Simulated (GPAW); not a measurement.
Computed results, one entry a study.

**Geometry or basis: what sets the conductance of a C7 chain between two Mo chains**

The cell holds 23 atoms: 16 Mo and 7 C. Cell: a = 9.000 Å, b = 9.000 Å, c = 44.920 Å, α = 90.0°, β = 90.0°, γ = 90.0°. Regions: left lead, 8 atoms (8 Mo); channel, 7 atoms (7 C); right lead, 8 atoms (8 Mo). Vacuum lies along a and b. The structure is stacked along c, and the current runs across the ab planes.

- method: GPAW LCAO, PAW setups; Landauer transmission from Green's functions with principal layers (ASE), zero bias (and 2 further levels or steps)
- program: GPAW 26.7.0
- settings of one run: DZP basis, PBE, grid spacing 0.2 Å, smearing width 0.1 eV, energies (-2, 2, 0.025) eV, broadening 0.0001 eV, 1×1×2 SCF mesh, 10 k-points along the leads, period 11.25 Å, temperature 300 K, bias (0.1, 0.2, 0.5, 1, 1.5, 2) V, carbon atoms 7
- cost: 7 runs, 72 min in all on 1 thread of Arm Neoverse V2, shared host (the runs of this entry)
- notes: The leads kept an estimated spacing and the cell its length, so the junction may be under some tension or compression. The geometry comes from the orbital basis, which tends to overbind, and kept the symmetry of the start, so a structure of lower symmetry may lie lower. The run had no spin polarisation, so a magnetic state, which chains and small molecules with open shells often have, wasn’t tested. The currents use the zero-bias T(E) throughout, which holds only while the bias is small against the distance to the nearest feature.
- conductance: 1.97 G₀
- transmission at the Fermi level, mean of the spins: 1.98

In the dzp basis the junction conducts 1.97 G₀ at 300 K, with T = 1.98 a spin at the Fermi level; the sz basis reaches that conductance within 10 %. Relaxation moved atoms by up to 0.21 Å and took the conductance from 1.64 to 1.97 G₀, as a ratio a larger change than the step from dzp to the minimal basis.

[Hosts, paths, dates, database ids (printed as entryN), source tags and the programs' standing remarks are cut or masked in the printed files.]
